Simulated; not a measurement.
**TlBr (model cell, started as wurtzite): from the cell to its phonons**

Aim: the phonons of TlBr (model cell, started as wurtzite) at a cell relaxed beforehand at this level. After the zone centre comes a 2×2×2 q mesh on a 8×8×6 k mesh.

Program: an electronic-structure code. Level of theory: DFT PBEsol, scalar-relativistic, plane waves, PAW; PAW set soft_1. Results are calculated unless marked as measured.

The structure was built from a prototype and need not be the compound's stable phase.

## (1) The starting structure

It takes space group P6_3/mmc (No. 194, hexagonal). The conventional cell has a = 5.553 Å, b = 5.553 Å, c = 6.531 Å, α = 90.00°, β = 90.00°, γ = 120.00°. Tl has 5 Br at 3.21 to 3.27 Å nearest. Nearest to Br lie 5 Tl at 3.21 to 3.27 Å. Farther neighbours and most contacts between anions are not listed.

As a file:

```cif
data_structure
_symmetry_space_group_name_H-M 'P 1'
_symmetry_Int_Tables_number 1
_cell_length_a 5.5531
_cell_length_b 5.5531
_cell_length_c 6.5313
_cell_angle_alpha 90.000
_cell_angle_beta 90.000
_cell_angle_gamma 120.000
_cell_volume 174.42
loop_
_atom_site_label
_atom_site_type_symbol
_atom_site_fract_x
_atom_site_fract_y
_atom_site_fract_z
_atom_site_occupancy
Tl1 Tl 0.33333 0.66667 0.93750 1
Tl2 Tl 0.66667 0.33333 0.43750 1
Br3 Br 0.33333 0.66667 0.43750 1
Br4 Br 0.66667 0.33333 0.93750 1
```

## (2) Linear response at the zone centre

The cell comes from relaxations at this level that are not shown. The zone centre comes first: it holds the modes that light can see, as far as symmetry allows. The response to a homogeneous field gives the Born charges and the dielectric tensor, and its change with displacement the Raman tensors.

input.yaml

```yaml
crystal:
  lattice:
    - [5.5531364649, -3.0183e-06, 0.0]
    - [-2.7765656185, 4.8091587584, 0.0]
    - [0.0, 0.0, 6.5312739446]
  atoms:
    - { symbol: Tl, position: [0.3333333333, 0.6666666667, -0.0624969304] }
    - { symbol: Tl, position: [0.6666666667, 0.3333333333, 0.4375030696] }
    - { symbol: Br, position: [0.3333333333, 0.6666666667, 0.4374969304] }
    - { symbol: Br, position: [0.6666666667, 0.3333333333, 0.9374969304] }
kpoints:
  mp_grid: { grid: [8, 8, 6] }
hamiltonian:
  xc: pbesol
  pseudopotentials: { kind: paw, paw: { folder: soft_1 }, xc_functional: pbe }
scf:
  occupations: { method: fixed }
output:
  eigenvalues: true
phonons:
  method: dfpt
  dielectric: true
  rigid_motions: translations
  raman: true
```

Run with:

```bash
dft run input.yaml --threads 4 --pin off --max-ram 10240MiB --backend cpu --events-out ev --progress --plain --runs-dir out
```

Numbers of over 12 decimals in the logs are rounded to 6 here.

What it wrote:

```text
Warning: the atoms were moved onto the symmetric positions of the space group found under crystal.symmetry.tolerance 1.0e-5 (fractional; no operation is sought that the atoms, as they stand in a round, miss by more than twice it, and no atom is moved by as much as it), and the run uses the moved positions. Before a round's move an operation carried an atom to 4.01e-5 Å from where it should land, the largest such dist [...]
Engine: dft, aarch64-unknown-linux-gnu
Pseudopotentials: kind: paw
Pseudopotential: Tl, paw, valence charge 13, recommended cutoff 420 eV (normal), soft_1/Tl.paw
Pseudopotential: Br, paw, valence charge 7, recommended cutoff 420 eV (normal), soft_1/Br.paw
Functional definition: PBEsol
  exchange = pbesol_x
  correlation = pbesol_c
Crystal: 4 atoms, lattice volume = 174.424 Å³
Basis set: ecut = 420 eV, 3405 PW (Γ), exchange–correlation on 80×80×96 points (8 copies of the dense FFT grid, shifted against one another)
Bands: 24, of which v1, the nominal top of the filled ones, is band 20 counted from 1 (19 counted from 0)
Symmetry: 24 space group operations
k-points: 114 of 384 (irreducible under 2 space group operations, time reversal used)
Non-local potential: Tl, projectors of the file, l = 0: 2, l = 1: 2, l = 2: 2, l = 3: 1
Non-local potential: Br, projectors of the file, l = 0: 2, l = 1: 2, l = 2: 2
PAW form: soft (Blöchl's): semilocal exchange-correlation on the pseudo side does not see the compensation charge
PAW frozen core: Tl, regenerated for the run's functional, and the local potential with it (the file was generated under x = pbe(κ = 0.804, μ = 0.219515), c = pbe(β = 0.066725))
PAW frozen core: Br, regenerated for the run's functional, and the local potential with it (the file was generated under x = pbe(κ = 0.804, μ = 0.219515), c = pbe(β = 0.066725))
PAW one-centre angular grid: Tl, 590 points (default); XC on 64 Gauss nodes
PAW one-centre angular grid: Br, 110 points (default); XC on 64 Gauss nodes
Initial density: superposition of atomic densities (chi_scale 0.1, normalization cell, long waves kept (reshape's long-wave potential 0.00 eV rms))
Initial wavefunctions: pseudopotential atomic-orbital guess
Functional: x = pbesol(κ = 0.804, μ = 0.123457), c = pbesol(β = 0.046)
SCF iter   1: F=—  HF=-28072.066297 eV  |F-HF|=—  |Δ(HF+E_count)|=         —  Δρ=2.59e-2  dr2=2.34e0  ethr=3.10e-3  ⟨swp⟩=4.6  Hψ=10115  notcnv=0  defer=141
preconditioner: auto → Resta (q_TF=auto, 2.135 Å⁻¹)  ε∞=3.2  [insulator: Δε(μ)=2.392 eV  Ē_g=11.866 eV  n_scr=22 (ndim 8)  ℏωp=17.8 eV  f_vac=0.155  ε∞_Penn≈3.2]
SCF iter   2: F=—  HF=-28071.271662 eV  |F-HF|=—  |Δ(HF+E_count)|=   7.95e-1  Δρ=7.70e-3  dr2=2.25e-1  ethr=3.10e-3  ⟨swp⟩=3.0  Hψ=6199  notcnv=0  defer=226
SCF iter   3: F=—  HF=-28071.202004 eV  |F-HF|=—  |Δ(HF+E_count)|=   6.97e-2  Δρ=3.21e-3  dr2=3.64e-2  ethr=5.62e-4  ⟨swp⟩=3.4  Hψ=5268  notcnv=0  defer=228
SCF iter   4: F=—  HF=-28071.201292 eV  |F-HF|=—  |Δ(HF+E_count)|=   7.13e-4  Δρ=5.94e-4  dr2=2.03e-3  ethr=9.09e-5  ⟨swp⟩=3.0  Hψ=5451  notcnv=0  defer=226
SCF iter   5: F=—  HF=-28071.204781 eV  |F-HF|=—  |Δ(HF+E_count)|=   3.49e-3  Δρ=2.68e-4  dr2=2.39e-4  ethr=5.08e-6  ⟨swp⟩=2.9  Hψ=4055  notcnv=0  defer=228
SCF iter   6: F=—  HF=-28071.205561 eV  |F-HF|=—  |Δ(HF+E_count)|=   7.80e-4  Δρ=6.59e-5  dr2=1.20e-5  ethr=5.96e-7  ⟨swp⟩=3.2  Hψ=5159  notcnv=0  defer=228
SCF iter   7: F=—  HF=-28071.205650 eV  |F-HF|=—  |Δ(HF+E_count)|=   8.85e-5  Δρ=1.35e-5  dr2=4.40e-7  ethr=3.00e-8  ⟨swp⟩=2.7  Hψ=5396  notcnv=0  defer=171
SCF iter   8: F=—  HF=-28071.205673 eV  |F-HF|=—  |Δ(HF+E_count)|=   2.32e-5  Δρ=2.35e-6  dr2=1.07e-8  ethr=1.10e-9  ⟨swp⟩=2.3  Hψ=5254  notcnv=0  defer=53
SCF iter   9: F=—  HF=-28071.205673 eV  |F-HF|=—  |Δ(HF+E_count)|=   6.58e-8  Δρ=3.82e-7  dr2=3.40e-10  ethr=2.67e-11  ⟨swp⟩=2.0  Hψ=4949  notcnv=0  defer=77
SCF iter  10: F=-28071.205673 eV  HF=-28071.205673 eV  |F-HF|=1.46e-10  |Δ(HF+E_count)|=   1.67e-9  Δρ=6.40e-8  dr2=1.17e-11  ethr=1.00e-12  ⟨swp⟩=9.9  Hψ=18185  notcnv=0
SCF 1 converged in 10 iterations: F = -28071.205673 eV  dr2 = 1.17e-11
  greatest PAW one-centre occupation: 0.967 electrons in one spin orbital (limit 2), on the Tl atom at site 1 (counted from 0), in its partial waves of l = 2
NSCF: frozen V_eff on 2 k-points
DFPT response loops at Γ: preconditioner auto → none (the input reference at scf.mixing.eps_inf says where Resta's filter doesn't serve); β = 0.50; Broyden in place of MSR1
── the response to a field inside a basis, on 10×10×8 k-points: an SCF that follows is theirs, and a resumed run solves both again ──
Bands: 21, of which v1, the nominal top of the filled ones, is band 20 counted from 1 (19 counted from 0)
k-points: 120 of 800 (irreducible under 8 space group operations)
Initial density: handed on by an earlier stage of this run
Initial wavefunctions: pseudopotential atomic-orbital guess (no wavefunctions were taken with the density)
Eigensolver: Dense (120 Hₖ)
SCF iter   1: F=—  HF=-28071.199186 eV  |F-HF|=—  |Δ(HF+E_count)|=         —  Δρ=4.01e-5  dr2=5.55e-7  ethr=1.00e-1
preconditioner: auto → Resta (q_TF=auto, 2.135 Å⁻¹)  ε∞=3.8  [insulator: Δε(μ)=2.946 eV  Ē_g=10.604 eV  n_scr=22 (ndim 8)  ℏωp=17.8 eV  f_vac=0.210  ε∞_Penn≈3.8]
SCF iter   2: F=—  HF=-28071.199189 eV  |F-HF|=—  |Δ(HF+E_count)|=   2.89e-6  Δρ=2.15e-5  dr2=1.76e-7  ethr=1.39e-9
SCF iter   3: F=—  HF=-28071.199190 eV  |F-HF|=—  |Δ(HF+E_count)|=   1.23e-6  Δρ=1.18e-6  dr2=1.94e-9  ethr=4.41e-10
SCF iter   4: F=—  HF=-28071.199190 eV  |F-HF|=—  |Δ(HF+E_count)|=   3.56e-9  Δρ=1.87e-7  dr2=1.08e-10  ethr=4.84e-12
SCF iter   5: F=-28071.199190 eV  HF=-28071.199190 eV  |F-HF|=4.73e-11  |Δ(HF+E_count)|=  1.16e-10  Δρ=7.04e-8  dr2=2.04e-11  ethr=1.00e-12
SCF 1 converged in 5 iterations: F = -28071.199190 eV  dr2 = 2.04e-11
DFPT response loops at Γ: mixed as the last ones told, above
DFPT response loops at Γ: mixed as the last ones told, above
SCF converged after 10 iterations
Free energy (F): -28071.205673 eV
Harris-Foulkes:  -28071.205673 eV  (|F-HF|=1.46e-10)
Internal energy: -28071.205673 eV  (E = F + TS)
E sigma→0 (E₀):  -28071.205673 eV
Fermi energy:    2.306912 eV
--- Per-component energies (eV) ---
  E_band       = -196.977851
  E_kinetic    = 793.006265
  E_local      = -3022.298375  (includes V_loc(G=0)·N_el)
  E_nonlocal   = 739.776843
  E_hartree    = 1122.546785
  E_xc         = -759.621741
  E_vxc        = -465.136922  (∫ρ·V_xc dr)
  E_paw        = -24610.164064  (= ΣΔE_a)
  E_vpaw       = -487.419181  (= ΣTr[D̂ρ^β])
  E_aug_tail   = -0.000085  (compensation charges beyond the density's cutoff)
  E_ewald      = -2334.712508
  E_core_change = 0.261207  (= ΣΔE_core)
  E_smearing   = -0.000000  (= −TS)
  E_closure    = 0.000000  (closes the sum)
  Σ components = -28071.205673   (vs F -28071.205673, Δ=0.00e0)
--- Band table (eV; the first three rows and the last of 114) ---
  k-point 0: bands = [... 16 lower, 0.2004, 0.6616, 0.7271, 0.7271, 6.3022, 6.3022, 6.8858, 6.8858]
  k-point 1: bands = [... 16 lower, 0.2396, 0.6974, 0.6974, 0.9566, 6.2661, 6.2661, 6.7705, 6.7705]
  k-point 2: bands = [... 16 lower, 0.6111, 0.6111, 0.8588, 1.4897, 6.2340, 6.2340, 6.5246, 6.5246]
  k-point 113: bands = [... 16 lower, 0.8960, 0.8960, 2.2095, 2.2095, 5.2047, 5.2047, 6.7703, 6.7703]
--- Phonons (Γ-DFPT): 4 representative perturbations + reference, on 114 of 384 k-points (Σ response iterations 12) ---
  k mesh reduced under 2 symmetry operations, with k and −k counted as one. Each operation leaves every solved perturbation unchanged. A smaller set is not considered because the run solves the response to a homogeneous field
  ASR residual: 4.931e-5 → 0.000e0 eV/Å²; symmetrization residual: 9.484e-5 eV/Å²
  ASR residual per site (eV/Å²): 4.13e-5 4.13e-5 4.93e-5 4.93e-5
  Γ frequencies (cm⁻¹): 0.00 0.00 0.00 18.37 18.37 30.01 54.90 58.77 72.39 72.39 76.47 76.47
  ε∞ (high-frequency dielectric tensor):
        3.644827     0.000000     0.000000
        0.000000     3.644827     0.000000
        0.000000     0.000000     4.589909
  ε⁰ (static dielectric tensor: ions relaxed, cell fixed):
        7.294234    -0.000000     0.000000
       -0.000000     7.294234    -0.000000
        0.000000    -0.000000    16.506009
  ε⁰ − ε∞ (ionic part):
        3.649407    -0.000000     0.000000
       -0.000000     3.649407    -0.000000
        0.000000    -0.000000    11.916100
  softest optical mode at Γ: 18.37 cm⁻¹; the repairs (sum rule, projections) moved no ω² at Γ by more than (2.01 cm⁻¹)²
  Born effective charges Z* (e; rows j = field, columns β = displacement):
    site 0:
         1.47402   -0.00000    0.00000
         0.00000    1.47402    0.00000
         0.00000    0.00000    2.04712
    site 1:
         1.47402   -0.00000    0.00000
         0.00000    1.47402    0.00000
         0.00000    0.00000    2.04712
    site 2:
        -1.47402    0.00000    0.00000
        -0.00000   -1.47402    0.00000
         0.00000    0.00000   -2.04712
    site 3:
        -1.47402    0.00000    0.00000
         0.00000   -1.47402    0.00000
         0.00000    0.00000   -2.04712
  Z* charge neutrality: 3.565e-3 e pre-enforcement
  solved inside a basis spanned on kpoints, on 10×10×8 k-points: ε∞ is read to err by 1.3e-2, Z* by 1.6e-2 e (field_mesh: kpoints solves on kpoints); Z* is corrected for what the basis lacks
  Raman tensors (in the event stream and the table raman_tensors.tsv): an entry may err by 9.7e-3 Å², one of the second-order susceptibility by 2.5e-20 pm/V (basis, points and sum rule); their sum over the sites missed zero by 1.776e-15 Å² ahead of its enforcement
  optical modes at Γ without the LO–TO term, one row a degenerate level:
      ω (cm⁻¹)  modes    IR ((D/Å)²/amu)  static Raman (Å⁴/amu)  depolarisation
         18.37      2             0.0000                 0.0344           0.750
         30.01      1             0.0000                 0.0000               —
         54.90      1             0.0000                 0.0000               —
         58.77      1             3.3661                 0.0000               —
         72.39      2             0.0000               174.8086           0.750
         76.47      2             3.4904                 0.0000               —
  optical modes at Γ + LO–TO along q̂ = [1.0000, 0.0000, 0.0000]:
      ω (cm⁻¹)  modes    IR ((D/Å)²/amu)  static Raman (Å⁴/amu)  depolarisation
         18.37      2             0.0000                 0.0344           0.750
         30.01      1             0.0000                 0.0000               —
         54.90      1             0.0000                 0.0000               —
         58.77      1             3.3661                 0.0000               —
         72.39      2             0.0000               174.8086           0.750
         76.47      1             1.7452                 0.0000               —
        108.18      1             1.7452                 0.0000               —
  optical modes at Γ + LO–TO along q̂ = [0.0000, 1.0000, 0.0000]:
      ω (cm⁻¹)  modes    IR ((D/Å)²/amu)  static Raman (Å⁴/amu)  depolarisation
         18.37      2             0.0000                 0.0344           0.750
         30.01      1             0.0000                 0.0000               —
         54.90      1             0.0000                 0.0000               —
         58.77      1             3.3661                 0.0000               —
         72.39      2             0.0000               174.8086           0.750
         76.47      1             1.7452                 0.0000               —
        108.18      1             1.7452                 0.0000               —
  optical modes at Γ + LO–TO along q̂ = [0.0000, 0.0000, 1.0000]:
      ω (cm⁻¹)  modes    IR ((D/Å)²/amu)  static Raman (Å⁴/amu)  depolarisation
         18.37      2             0.0000                 0.0344           0.750
         30.01      1             0.0000                 0.0000               —
         54.90      1             0.0000                 0.0000               —
         72.39      2             0.0000               174.8086           0.750
         76.47      2             3.4904                 0.0000               —
        111.45      1             3.3661                 0.0000               —
```

It took 10 min on 4 threads of Arm Neoverse V1, shared host; peak memory 2.7 GiB.

Numbers from this step:

- gap on the k-mesh: 2.881 eV
- volume per atom: 43.61 Å³
- sum-rule residual before enforcement: 4.93e-5 eV/Å²
- miss of the charge sum rule: 0.003565 e
- estimated error of the dielectric tensor: 0.01256
- estimated error of the Born charges: 0.01561 e
- point group: 6/mmm
- highest optical mode at the zone centre (no LO-TO term): 76.47 cm⁻¹
- lowest optical zone-centre mode: 18.37 cm⁻¹
- mean high-frequency dielectric constant: 3.960
- largest Born charge (third of the trace): 1.665 e
- mean static dielectric constant: 10.36
- top of the zone-centre spectrum with the field: 111.5 cm⁻¹

Without the LO-TO term. Patterns of degenerate modes are one choice out of their space. The modes at Γ (shares of kinetic energy by element, %):

```tsv
mode	frequency (cm⁻¹)	symmetry	Tl %	Br %
1	0.0	acoustic	72	28
2	0.0	acoustic	72	28
3	0.0	acoustic	72	28
4	18.4	E2g	69	31
5	18.4	E2g	69	31
6	30.0	B1g	61	39
7	54.9	B1g	39	61
8	58.8	A2u	28	72
9	72.4	E2g	31	69
10	72.4	E2g	31	69
11	76.5	E1u	28	72
12	76.5	E1u	28	72
```

Displacements in mode 4 (18.4 cm⁻¹), the largest set to 1:
```
Tl1 -0.04 -0.93  0.00
Tl2  0.04  0.93  0.00
Br3  0.04  1.00  0.00
Br4 -0.04 -1.00  0.00
```

Displacements in mode 8 (58.8 cm⁻¹), the largest set to 1:
```
Tl1  0.00  0.00 -0.39
Tl2  0.00  0.00 -0.39
Br3  0.00  0.00  1.00
Br4  0.00  0.00  1.00
```

Optical modes at the zone centre, without and with the macroscopic field of the longitudinal modes; each column is sorted by frequency, so a row need not hold one and the same mode. Modes with and without the field, by row:

```tsv
rank among optical modes	no field (cm⁻¹)	q along (1, 0, 0) (cm⁻¹)	q along (0, 0, 1) (cm⁻¹)
1	18.4	18.4	18.4
2	18.4	18.4	18.4
3	30	30	30
4	54.9	54.9	54.9
5	58.8	58.8	72.4
6	72.4	72.4	72.4
7	72.4	72.4	76.5
8	76.5	76.5	76.5
9	76.5	108.2	111.5
```

Born charge (rows field, columns displacement) (e), principal values of the symmetric part by kind of site:

```tsv
atom	atoms with these values	low	middle	high	mean
Tl1	2	1.47	1.47	2.05	1.67
Br3	2	-2.05	-1.47	-1.47	-1.67
```

In full for Br3:

```
-1.47  0.00  0.00
 0.00 -1.47  0.00
 0.00  0.00 -2.05
```

High-frequency dielectric tensor:

```
3.64 0.00 0.00
0.00 3.64 0.00
0.00 0.00 4.59
```

Static dielectric tensor (ions relaxed, fixed cell):

```
 7.29  0.00  0.00
 0.00  7.29  0.00
 0.00  0.00 16.51
```

Transverse modes. Lines of the infrared spectrum (strongest = 100):

```tsv
position (cm⁻¹)	label	relative intensity
18	E2g	0.0
30	B1g	0.0
55	B1g	0.0
59	A2u	96
72	E2g	0.0
76	E1u	100
```

Activity x (w_L - w)^4 (n + 1)/w, 532 nm, 300 K; modes without the macroscopic field alone. Raman lines, with heights relative to the strongest:

```tsv
position (cm⁻¹)	label	relative intensity
18	E2g	0.3
30	B1g	0.0
55	B1g	0.0
59	A2u	0.0
72	E2g	100
76	E1u	0.0
```

Before it was imposed, the acoustic sum rule was missed by 4.9e-5 eV/Å² and the charge sum rule by 0.0036 e. Small misses are needed for a sound result but don't prove that mesh and cutoff are converged. The lowest optical mode is real, 18.4 cm⁻¹.

(Continued in part 2 of 2.)

[Logs are printed without paths, hosts, clocks, repeated set-up lines and the standing remarks that a program may print on its own settings, such as how far it seeks lower states.]

[Hosts, paths, dates, database ids (printed as entryN), source tags and the programs' standing remarks are cut or masked in the printed files.]
